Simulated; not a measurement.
**Moving the knobs of a GW run on WSeS (2H monolayer (Janus))**

A base run on WSeS (2H monolayer (Janus)), then changed inputs.

Method: G0W0 on PBEsol, plane waves, PAW; PAW set soft_1.

Report form: the programs' logs are mostly left out.

In doubt: GW ran without a cut-off Coulomb interaction for the vacuum (step 4), so the values of those runs are not to be relied on.

### Step 1. The starting structure

The cell holds 3 atoms: 1 W, 1 S and 1 Se. Cell: a = 3.207 Å, b = 3.207 Å, c = 29.700 Å, α = 90.0°, β = 90.0°, γ = 120.0°. Vacuum lies along c.

The structure was relaxed with PBEsol. The runs that relaxed it are not among those shown. Spin-orbit coupling is left out unless a step names it. The Coulomb interaction is cut off across the vacuum.

### Step 2. The base run: 3×3×1 mesh, 238 empty bands, screening to 54 eV, PAW set soft_1 files

Now the one-shot GW correction: screening in the RPA, then the self-energy of the levels asked for. This step takes PAW set soft_1 files.

File input.yaml:

```yaml
crystal:
  lattice:
    - [3.2071974962, 0.0, 0.0]
    - [-1.6035987481, 2.7775145067, 0.0]
    - [0.0, 0.0, 29.7]
  atoms:
    - { symbol: W, position: [0.3333333333, 0.6666666667, 0.5029145149] }
    - { symbol: S, position: [0.6666666667, 0.3333333333, 0.5545391362] }
    - { symbol: Se, position: [0.6666666667, 0.3333333333, 0.4454608638] }
  periodic: [true, true, false]
kpoints:
  mp_grid: { grid: [3, 3, 1] }
hamiltonian:
  xc: pbesol
  pseudopotentials: { kind: paw, paw: { folder: soft_1 }, xc_functional: pbe }
scf:
  occupations: { method: fixed }
gw:
  n_empty_bands: 238
  ecut_chi: 54.0
  qp_bands: [v2, c2]
  qp_kpoints: band_edges
  screening: { model: contour_deformation }
```

Run with:

```sh
$ dft run input.yaml --threads 8 --pin off --max-ram 17510MiB --backend cpu --events-out ev --progress --plain --runs-dir out
```

Wall time 7.3 s (8 threads of AMD EPYC 9B14 (Zen 4), shared host); peak memory 1.5 GiB; 43 s of CPU time.

This step gave:

* bands summed: 256
* plane waves in the screening matrix: 209
* q-points in the mesh: 9
* G0W0 gap on the mesh: 2.430 eV
* k of the valence top: 0.3333, 0.3333, 0
* k of the conduction bottom: 0.3333, 0.3333, 0
* starting gap on the mesh: 1.808 eV
* Z at the valence top: 0.7144
* Z at the conduction bottom: 0.7095
* least direct G0W0 gap on the computed points: 2.430 eV

The gap on the mesh goes from 1.81 eV to 2.43 eV, a correction of +0.62 eV. Between the two edge states, bare exchange in place of the xc potential would open the gap by 6.05 eV, and correlation takes back 5.43 eV.

### Step 3. Variant: taller cell

The cell differs from the one that the last finished run ended in (c 29.700 → 41.700 Å).

input.yaml, the sections that differ from step 2:

```yaml
crystal:
  lattice:
    - [3.2071974962, 0.0, 0.0]
    - [-1.6035987481, 2.7775145067, 0.0]
    - [0.0, 0.0, 41.7]
  atoms:
    - { symbol: W, position: [0.3333333333, 0.6666666667, 0.5020758056] }
    - { symbol: S, position: [0.6666666667, 0.3333333333, 0.5388444207] }
    - { symbol: Se, position: [0.6666666667, 0.3333333333, 0.4611555793] }
  periodic: [true, true, false]
gw:
  n_empty_bands: 334
  ecut_chi: 54.0
  qp_bands: [v2, c2]
  qp_kpoints: band_edges
  screening: { model: contour_deformation }
# kpoints, hamiltonian, scf: as in step 2
```

The job ended after 15 s (8 threads; peak memory 2.6 GiB).

The G0W0 gap on the mesh is 2.428 eV.

Against the base:

```tsv
setting	base	variant
empty bands	238	334
cell height (Å)	29.7	41.7
```

```tsv
quantity	variant	base
starting gap on the mesh	1.808	1.808
G0W0 gap on the mesh	2.428	2.430
least direct G0W0 gap on the computed points	2.428	2.430
Z at the valence top	0.714	0.714
Z at the conduction bottom	0.710	0.710
```

### Step 4. Variant: repeated sheets, Coulomb interaction not cut

The cell differs from the one that the last finished run ended in (c 41.700 → 19.200 Å).

input.yaml, the sections that differ from step 3:

```yaml
crystal:
  lattice:
    - [3.2071974962, 0.0, 0.0]
    - [-1.6035987481, 2.7775145067, 0.0]
    - [0.0, 0.0, 19.2]
  atoms:
    - { symbol: W, position: [0.3333333333, 0.6666666667, 0.5045083902] }
    - { symbol: S, position: [0.6666666667, 0.3333333333, 0.5843652263] }
    - { symbol: Se, position: [0.6666666667, 0.3333333333, 0.4156347737] }
  periodic: [true, true, true]
gw:
  n_empty_bands: 154
  ecut_chi: 54.0
  qp_bands: [v2, c2]
  qp_kpoints: band_edges
  screening: { model: contour_deformation }
# kpoints, hamiltonian, scf: as in step 3
```

Elapsed: 3.1 s, on 8 threads; peak memory 0.86 GiB; 16 s of CPU time.

Against the base:

```tsv
setting	base	variant
empty bands	238	154
cell height (Å)	29.7	19.2
Coulomb cut-off	across the vacuum	none
```

```tsv
quantity	variant	base
starting gap on the mesh	1.808	1.808
G0W0 gap on the mesh	2.399	2.430
least direct G0W0 gap on the computed points	2.399	2.430
Z at the valence top	0.718	0.714
Z at the conduction bottom	0.713	0.710
```

### Step 5. What came out

* base: 2.43 eV, 7.3 s
* taller cell: 2.43 eV, 15 s
* repeated sheets, Coulomb interaction not cut: 2.40 eV, 3.1 s

**Reading.** Taller cell: the gap moves by −0.002 eV and the time by a factor of 2.1. The variant differs from the base in empty bands and cell height together, so the change can't be laid to one of them. Repeated sheets, Coulomb interaction not cut: the gap moves by −0.03 eV and the time by a factor of 0.43; such settings are too crude to quote. The variant differs from the base in empty bands, cell height and Coulomb cut-off together, so the change can't be laid to one of them. All runs here use a coarse mesh and modest cutoffs; they test settings and are not final values. Mesh or cutoff lie under what a gap needs, so these runs test behaviour and cost; their gaps are not to be quoted. The mesh in the plane is coarse for a sheet; gap and any exciton binding can still move on denser ones. The many-body steps are scalar-relativistic: spin-orbit coupling is not in them.

[Paths, hosts, dates, memory and timing lines, banners, echoed tables and standing remarks are left out of the program output.]

[Logs are printed without paths, hosts, clocks, repeated set-up lines and the standing remarks that a program may print on its own settings, such as how far it seeks lower states.]

[Runs of the session that timed out or met a known fault of the program may be left out.]

[Cells called generated may have been cut or substituted from an entry of the Crystallography Open Database or the Materials Project.]

[Hosts, paths, dates, database ids (printed as entryN), source tags and the programs' standing remarks are cut or masked in the printed files.]
